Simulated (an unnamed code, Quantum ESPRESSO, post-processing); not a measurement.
# Ir chain with one Na atom in line: ballistic transmission, part 4 of 4

How well does the junction conduct in the ballistic limit? It is: Ir chain with one Na atom in line.

Quantum ESPRESSO 7.5; plane-wave DFT, LDA, GBRV ultrasoft pseudopotentials; cross-check by the unnamed code with PAW datasets.

So far. Step 3 (The open system): The run is unpolarised; a magnetic state was not tried, may lie lower and would change T. Step 3 (The open system): At no point does T exceed the number of channels.

### Step 5. The same in the unnamed code

As a check, the same structure is run in the unnamed code.

Level of this step: plane-wave DFT, LDA, unnamed-code PAW (unnamed code).

The input, input.yaml:

```yaml
crystal:
  lattice:
    - [7.5, 0.0, 0.0]
    - [0.0, 7.5, 0.0]
    - [0.0, 0.0, 35.2714]
  atoms:
    - { symbol: Ir, position: [0.5, 0.5, 0.0] }
    - { symbol: Ir, position: [0.5, 0.5, 0.0652086393] }
    - { symbol: Ir, position: [0.5, 0.5, 0.1304172786] }
    - { symbol: Ir, position: [0.5, 0.5, 0.1956259179] }
    - { symbol: Ir, position: [0.5, 0.5, 0.2608345572] }
    - { symbol: Ir, position: [0.5, 0.5, 0.3260431965] }
    - { symbol: Ir, position: [0.5, 0.5, 0.3912518358] }
    - { symbol: Na, position: [0.5, 0.5, 0.4673956804] }
    - { symbol: Ir, position: [0.5, 0.5, 0.5435395249] }
    - { symbol: Ir, position: [0.5, 0.5, 0.6087481642] }
    - { symbol: Ir, position: [0.5, 0.5, 0.6739568035] }
    - { symbol: Ir, position: [0.5, 0.5, 0.7391654428] }
    - { symbol: Ir, position: [0.5, 0.5, 0.8043740821] }
    - { symbol: Ir, position: [0.5, 0.5, 0.8695827214] }
    - { symbol: Ir, position: [0.5, 0.5, 0.9347913607] }
kpoints:
  mp_grid: { grid: [1, 1, 4] }
hamiltonian:
  xc: lda
scf:
  occupations: { method: fermi_dirac, width: 0.1 }
  convergence: { dr2_threshold: 1.0e-08 }
output:
  transmission:
    leads: [[0, 1]]
    e_range: [-2.0, 2.0]
    de: 0.05
    kmesh: [1, 1]
    reduced_basis: true
  write_potential: true
  write_density: true
  volumetric_format: npy
  elf: true
```

On the command line:

```
dft run input.yaml --threads 4 --pin off --max-ram 8192MiB --backend cpu --events-out ev --progress --plain --runs-dir out
```

Numbers of over 12 decimals in the logs are rounded to 6 here.

Log:

```text
Engine: dft, aarch64-unknown-linux-gnu
Pseudopotentials: kind: paw
Pseudopotential: Ir, paw, valence charge 17, recommended cutoff 420 eV (normal), Ir.paw
Pseudopotential: Na, paw, valence charge 9, recommended cutoff 420 eV (normal), Na.paw
Functional definition: SPW92
  exchange = slater_x
  correlation = pw_c
Crystal: 15 atoms, lattice volume = 1984.016 Å³
Basis set: ecut = 420 eV, 38845 PW (Γ)
Bands: 149, of which v1, the nominal top of the filled ones, is band 124 counted from 1 (123 counted from 0)
Symmetry: 16 space group operations
Space group: P4/mmm (ITA 123), of the structure as read, at distance tolerance 1.3e-4 Å
k-points: 3 of 4
Non-local potential: Ir, projectors of the file, l = 0: 3, l = 1: 2, l = 2: 2, l = 3: 1
Non-local potential: Na, projectors of the file, l = 0: 3, l = 1: 2, l = 2: 1
PAW form: soft (Blöchl's): semilocal exchange-correlation on the pseudo side does not see the compensation charge
PAW frozen core: Ir, regenerated for the run's functional, and the local potential with it (the file was generated under x = pbe(κ = 0.804, μ = 0.219515), c = pbe(β = 0.066725))
PAW frozen core: Na, regenerated for the run's functional, and the local potential with it (the file was generated under x = pbe(κ = 0.804, μ = 0.219515), c = pbe(β = 0.066725))
PAW one-centre angular grid: Ir, 590 points (default); XC on 64 Gauss nodes
PAW one-centre angular grid: Na, 110 points (default); XC on 64 Gauss nodes
Initial density: superposition of atomic densities (neutral atoms: chi_scale 0, normalization atom), corrected by the library's trained network
Initial wavefunctions: pseudopotential atomic-orbital guess
Functional: x = slater, c = lda
SCF iter   1: F=—  HF=-164688.473158 eV  |F-HF|=—  |Δ(HF+E_count)|=         —  Δρ=2.59e-2  dr2=1.35e2  ethr=1.77e-3  ⟨swp⟩=6.0  Hψ=1686  notcnv=0
preconditioner: auto → LDOS  [metal: Δε(μ)=0.159 eV  Ē_g=3.580 eV  σ=0.100 eV  W_gap=0.38  n_scr=248 (ndim 8)  ℏωp=9.4 eV  f_vac=0.679  D(μ)=47.72/eV (n_scr^D=322)  β→1.0]
SCF iter   2: F=—  HF=-164687.770760 eV  |F-HF|=—  |Δ(HF+E_count)|=   7.02e-1  Δρ=7.16e-3  dr2=2.63e0  ethr=1.77e-3  ⟨swp⟩=2.7  Hψ=933  notcnv=0  defer=8
SCF iter   3: F=—  HF=-164687.700499 eV  |F-HF|=—  |Δ(HF+E_count)|=   7.03e-2  Δρ=3.39e-3  dr2=4.50e-1  ethr=1.06e-3  ⟨swp⟩=2.3  Hψ=697  notcnv=0  defer=8
SCF iter   4: F=—  HF=-164687.638025 eV  |F-HF|=—  |Δ(HF+E_count)|=   6.25e-2  Δρ=1.16e-3  dr2=7.76e-2  ethr=1.82e-4  ⟨swp⟩=2.0  Hψ=661  notcnv=0  defer=8
SCF iter   5: F=—  HF=-164687.636016 eV  |F-HF|=—  |Δ(HF+E_count)|=   2.01e-3  Δρ=7.18e-4  dr2=2.67e-2  ethr=3.14e-5  ⟨swp⟩=1.0  Hψ=439  notcnv=0  defer=8
SCF iter   6: F=—  HF=-164687.634881 eV  |F-HF|=—  |Δ(HF+E_count)|=   1.14e-3  Δρ=3.07e-4  dr2=4.69e-3  ethr=1.08e-5  ⟨swp⟩=1.0  Hψ=439  notcnv=0  defer=8
SCF iter   7: F=—  HF=-164687.634586 eV  |F-HF|=—  |Δ(HF+E_count)|=   2.95e-4  Δρ=1.27e-4  dr2=1.00e-3  ethr=1.90e-6  ⟨swp⟩=1.3  Hψ=440  notcnv=0  defer=8
SCF iter   8: F=—  HF=-164687.634596 eV  |F-HF|=—  |Δ(HF+E_count)|=   1.00e-5  Δρ=5.05e-5  dr2=1.18e-4  ethr=4.06e-7  ⟨swp⟩=1.7  Hψ=555  notcnv=0  defer=8
SCF iter   9: F=—  HF=-164687.634626 eV  |F-HF|=—  |Δ(HF+E_count)|=   2.98e-5  Δρ=1.73e-5  dr2=1.82e-5  ethr=4.76e-8  ⟨swp⟩=2.0  Hψ=531  notcnv=0  defer=8
SCF iter  10: F=—  HF=-164687.632824 eV  |F-HF|=—  |Δ(HF+E_count)|=   1.80e-3  Δρ=1.10e-5  dr2=6.04e-6  ethr=7.35e-9  ⟨swp⟩=2.0  Hψ=606  notcnv=0  defer=8
SCF iter  11: F=—  HF=-164687.632824 eV  |F-HF|=—  |Δ(HF+E_count)|=   4.59e-7  Δρ=5.00e-6  dr2=9.80e-7  ethr=2.45e-9  ⟨swp⟩=2.0  Hψ=508  notcnv=0  defer=8
SCF iter  12: F=—  HF=-164687.632824 eV  |F-HF|=—  |Δ(HF+E_count)|=   8.69e-8  Δρ=2.40e-6  dr2=3.08e-7  ethr=3.97e-10  ⟨swp⟩=1.3  Hψ=442  notcnv=0  defer=8
SCF iter  13: F=—  HF=-164687.632824 eV  |F-HF|=—  |Δ(HF+E_count)|=   1.32e-8  Δρ=1.21e-6  dr2=8.77e-8  ethr=1.25e-10  ⟨swp⟩=1.7  Hψ=441  notcnv=0  defer=8
SCF iter  14: F=—  HF=-164687.632824 eV  |F-HF|=—  |Δ(HF+E_count)|=   4.74e-9  Δρ=6.05e-7  dr2=1.58e-8  ethr=3.55e-11  ⟨swp⟩=1.7  Hψ=500  notcnv=0  defer=8
SCF iter  15: F=-164687.632824 eV  HF=-164687.632824 eV  |F-HF|=2.39e-9  |Δ(HF+E_count)|=   2.21e-9  Δρ=2.20e-7  dr2=2.65e-9  ethr=4.05e-12  ⟨swp⟩=13.3  Hψ=1105  notcnv=0
SCF 1 converged in 15 iterations: F = -164687.632824 eV  dr2 = 2.65e-9
  greatest PAW one-centre occupation: 1.000 electrons in one spin orbital (limit 2), on the Ir atom at site 10 (counted from 0), in its partial waves of l = 0
transmission: 44 of 264 steps passed
transmission: 88 of 264 steps passed
[...]
transmission: 264 of 264 steps passed
SCF converged after 15 iterations
Free energy (F): -164687.632824 eV
Harris-Foulkes:  -164687.632824 eV  (|F-HF|=2.39e-9)
Internal energy: -164686.032699 eV  (E = F + TS)
E sigma→0 (E₀):  -164686.832761 eV
Entropy (-TS):   -1.600125 eV (-106.675 meV/atom)
Fermi energy:    -2.713489 eV
--- Per-component energies (eV) ---
  E_band       = -7786.450261
  E_kinetic    = 8789.462608
  E_local      = -68844.168949  (includes V_loc(G=0)·N_el)
  E_nonlocal   = 1293.065386
  E_hartree    = 29259.126214
  E_xc         = -3687.772651
  E_vxc        = -4143.220283  (∫ρ·V_xc dr)
  E_paw        = -125606.597403  (= ΣΔE_a)
  E_vpaw       = -3399.841921  (= ΣTr[D̂ρ^β])
  E_aug_tail   = 0.000740  (compensation charges beyond the density's cutoff)
  E_ewald      = -5895.051963
  E_core_change = 5.903320  (= ΣΔE_core)
  E_smearing   = -1.600125  (= −TS)
  E_closure    = 0.000000  (closes the sum)
  Σ components = -164687.632824   (vs F -164687.632824, Δ=0.00e0)
--- Band table (eV) ---
  k-point 0: bands = [... 120 lower, -2.8239, -2.7904, -2.7887, -2.7177, -2.7163, -2.6699, -2.6690, -2.5232, ... 21 higher]
  k-point 1: bands = [... 120 lower, -2.8261, -2.7913, -2.7895, -2.7172, -2.7159, -2.6701, -2.6691, -2.5146, ... 21 higher]
  k-point 2: bands = [... 120 lower, -2.7923, -2.7903, -2.7168, -2.7155, -2.7100, -2.6702, -2.6692, -2.5060, ... 21 higher]
--- Transmission ---
  basis      : 497 plane waves across, 44 finite elements along
  points     : 1, standing for a mesh of 1 x 1
  energies   : 81 from -2.000000 to 2.000000 eV about the Fermi level, 0.050000 eV apart; the leads are filled to 0.000000 eV, and channels, transmission and decay are at 0.000000 eV
  crystal 0  : Ir1, at the sites [0, 1], period 2.3000 Å, over 32.20 Å; its Hamiltonian steps by up to 38.4 meV: too much for a lead, lay more layers or, if its atoms are ordered, name the step of that order
    offset         : up to 0.0000 Å between an atom of the period and one for which it stands
    channels       : 6.000000e0 a spin
    conductance    : none, the energies end too early or step too widely for 300 K: set another output.transmission.e_range or a lower de, or, where they end at an eighth of basis.ecutwfc, a higher one
  junction   : crystal 0 to crystal 0, -0.45 to 32.52 Å
    transmission   : 3.067900e-1 a spin
    error estimate : 4.627573e-5 a spin from the reduction of the transverse basis, at the most 4.722523e-5 at -0.200000 eV
    conductance    : none, the energies end too early or step too widely for 300 K: set another output.transmission.e_range or a lower de, or, where they end at an eighth of basis.ecutwfc, a higher one
```

Run time: 55 s. Hardware: 4 threads of Arm Neoverse V2, shared host; peak memory 3.8 GiB.

This step gave:

| Item | Value |
| --- | --- |
| free energy | -164687.6328 eV |
| energy at zero smearing | -164686.8328 eV |
| smearing term TS | 1.600 eV |
| Fermi energy | -2.713 eV |
| symmetry operations | 16 |
| transmission at the Fermi level, one spin | 0.3068 |
| step of the lead's Hamiltonian over a period | 38.4 meV |

Per spin. Table of transmission by energy, zero at the Fermi level:

energy (eV), transmission and a bar from the least value:
```
    -2.00      0.090 #
    -1.85      0.077 
    -1.70      0.073 
    -1.60      0.080 
    -1.45      0.102 #
    -1.30      0.122 ##
    -1.15      0.133 ###
    -1.05      0.140 ###
    -0.90      0.158 ####
    -0.75      0.186 #####
    -0.60      0.216 #######
    -0.50      0.233 ########
    -0.35      0.256 #########
    -0.20      0.280 ##########
    -0.05      0.301 ###########
     0.00      0.307 ###########
     0.05      0.310 ############
     0.20      0.318 ############
     0.35      0.324 ############
     0.50      0.337 #############
     0.60      0.348 #############
     0.75      0.360 ##############
     0.90      0.376 ###############
     1.05      0.425 #################
     1.15      0.453 ##################
     1.30      0.495 ####################
     1.45      0.536 ######################
     1.60      0.578 #########################
     1.70      0.606 ##########################
     1.85      0.649 ############################
     2.00      0.691 ##############################
```

Per spin. The open channels by energy, zero at the Fermi level:

energy (eV), open channels and a bar from the least value:
```
    -2.00       4.00 ##########
    -1.85       4.00 ##########
    -1.70       4.00 ##########
    -1.60       4.00 ##########
    -1.45       4.00 ##########
    -1.30       6.00 ##############################
    -1.15       6.00 ##############################
    -1.05       6.00 ##############################
    -0.90       6.00 ##############################
    -0.75       6.00 ##############################
    -0.60       6.00 ##############################
    -0.50       6.00 ##############################
    -0.35       6.00 ##############################
    -0.20       6.00 ##############################
    -0.05       6.00 ##############################
     0.00       6.00 ##############################
     0.05       6.00 ##############################
     0.20       4.00 ##########
     0.35       4.00 ##########
     0.50       4.00 ##########
     0.60       4.00 ##########
     0.75       4.00 ##########
     0.90       4.00 ##########
     1.05       3.00 
     1.15       3.00 
     1.30       3.00 
     1.45       3.00 
     1.60       3.00 
     1.70       3.00 
     1.85       3.00 
     2.00       3.00
```

Electrostatic potential energy in the ca plane at fractional y = 0.500, with atoms of Ir and Na within 0.2 Å of it. With pseudopotentials it is smooth inside the atoms' cores, unlike the true potential.

Ten even steps from '0' (-70 eV) to '9' (3 eV), each cell a mean:
```
99999999999999999999999999999999999999999999
99999999999999999999999999999999999999999999
99999999999999999999999999999999999999999999
99999999999999999999999999999999999999999999
99999999999999999999999999999999999999999999
99999999999999999999999999999999999999999999
89999989999989999988999999999999989999989999
57888656898656898755789988889998656898656788
13774102686201587311478874368985202586201477
01562000474000375100268860038883000375000266
02673001574000376100278861048884000475100376
35886334787434688533689986678987434787433688
78998878999878899878899998899999878999878899
99999999999999999999999999999999999999999999
99999999999999999999999999999999999999999999
99999999999999999999999999999999999999999999
99999999999999999999999999999999999999999999
99999999999999999999999999999999999999999999
99999999999999999999999999999999999999999999
99999999999999999999999999999999999999999999
```
Columns run along c (16.0 Å, from fractional 0.20 to 0.66 of the cell; values clipped at the 3rd and 97th percentile), rows up along a (7.5 Å). Atoms in or near the plane, at fractional coordinates: Ir at (0.26, 0.50), Ir at (0.33, 0.50), Ir at (0.39, 0.50), Na at (0.47, 0.50), Ir at (0.54, 0.50), Ir at (0.61, 0.50).

Valence density in the ca plane at fractional y = 0.500, with atoms of Ir and Na within 0.2 Å of it. It is the smooth field of the valence electrons, not physical close to the nuclei.

Ten steps, logarithmic in the rise over the least value, from '0' (0 e/Å³) to '9' (17 e/Å³), each cell a mean:
```
00000000000000000000000000000000000000000000
00000000000000000000000000000000000000000000
00000000000000000000000000000000000000000000
00000000000000000000000000000000000000000000
00000000000000000000000000000000000000000000
00000000000000000000000000000000000000000000
21111222111222111122110000000001222111122111
54223454323454322455321012210013454322455322
76435787434787534677631137751124787534677533
87546888546888645788742159972136888645788744
87446887535788645788631148962125787644788644
65334665333566433566421014521123666433566433
32212333212333212233210000000012333212233211
11001111101111101111100000000000111100111100
00000000000000000000000000000000000000000000
00000000000000000000000000000000000000000000
00000000000000000000000000000000000000000000
00000000000000000000000000000000000000000000
00000000000000000000000000000000000000000000
00000000000000000000000000000000000000000000
```
Columns run along c (16.0 Å, from fractional 0.20 to 0.66 of the cell), rows up along a (7.5 Å). Atoms in or near the plane, at fractional coordinates: Ir at (0.26, 0.50), Ir at (0.33, 0.50), Ir at (0.39, 0.50), Na at (0.47, 0.50), Ir at (0.54, 0.50), Ir at (0.61, 0.50).

The unnamed code finds T = 0.307 against pwcond's 0.318.

### Step 6. All levels side by side

All levels:

| step | T at the Fermi level (per spin) | conductance (G0) | r.m.s. T(E) from the first | CPU time of the step (s) | peak memory (GiB) |
| --- | --- | --- | --- | --- | --- |
| unnamed code | 0.3068 | - | 0 | 208.2 | 3.761 |
| pwcond | 0.3179 | 0.3179 | 0.009899 | - | - |
| pwcond, changed setting | 0.3169 | 0.3169 | 0.01076 | - | - |

Per spin. The transmission by energy, zero at the Fermi level:

| energy (eV) | unnamed code | pwcond | pwcond, changed setting |
| --- | --- | --- | --- |
| -2.00 | 0.0895 | 0.0561 | 0.0419 |
| -1.80 | 0.0745 | 0.0692 | 0.0695 |
| -1.60 | 0.0799 | 0.0723 | 0.0714 |
| -1.40 | 0.109 | 0.107 | 0.105 |
| -1.20 | 0.130 | 0.139 | 0.138 |
| -1.00 | 0.145 | 0.135 | 0.133 |
| -0.90 | 0.158 | 0.146 | 0.145 |
| -0.70 | 0.196 | 0.210 | 0.203 |
| -0.50 | 0.233 | 0.236 | 0.234 |
| -0.30 | 0.263 | 0.270 | 0.268 |
| -0.10 | 0.294 | 0.302 | 0.300 |
| 0.00 | 0.307 | 0.318 | 0.317 |
| 0.10 | 0.314 | 0.327 | 0.326 |
| 0.30 | 0.322 | 0.333 | 0.330 |
| 0.50 | 0.337 | 0.345 | 0.342 |
| 0.70 | 0.357 | 0.363 | 0.361 |
| 0.90 | 0.376 | 0.374 | 0.377 |
| 1.00 | 0.410 | 0.411 | 0.406 |
| 1.20 | 0.467 | 0.466 | 0.465 |
| 1.40 | 0.522 | 0.518 | 0.519 |
| 1.60 | 0.578 | 0.572 | 0.573 |
| 1.80 | 0.635 | 0.626 | 0.628 |
| 2.00 | 0.691 | 0.676 | 0.680 |

### Step 7. Worked from the printed numbers

G = 0.318 × 77.48 µS = 24.6 µS a cell, a resistance of 40.6 kΩ.

### Step 8. What came out

| Quantity | Value |
| --- | --- |
| conductance from T at the Fermi level, a cell (G₀ = 2e²/h) | 0.318 G₀ |
| lead channels per spin | 6.00 |
| the same conductance by the unnamed code | 0.307 G₀ |

**Reading.** The junction conducts 0.318 G₀ a cell at the Fermi level (LDA, GBRV ultrasoft). At the Fermi level the junction passes 5.3 % of what the leads offer. At the Fermi level pwcond and the unnamed code differ by 3.6 %, a close match. The unnamed code finds a step of 38 meV across the lead's period inside the junction cell: the lead is too short to be bulk-like, which bears on both codes. Over -2 to 2 eV, T lies between 0.056 and 0.68 per spin. The geometry is as built, not relaxed, and the leads are short. The chain ran without spin polarisation; chains of d metals can be magnetic. Spin-orbit coupling is left out; depending on the atoms that carry the levels of interest, it can split and shift them by tenths of an eV to an eV or more.

[Logs are printed without paths, hosts, clocks, repeated set-up lines and the standing remarks that a program may print on its own settings, such as how far it seeks lower states.]

[Hosts, paths, dates, database ids (printed as entryN), source tags and the programs' standing remarks are cut or masked in the printed files.]

[Maps of the electrostatic potential energy from the unnamed code leave out the sawtooth potential of an applied field or a dipole correction, so their vacuum need not be flat; planar profiles and work functions include it.]
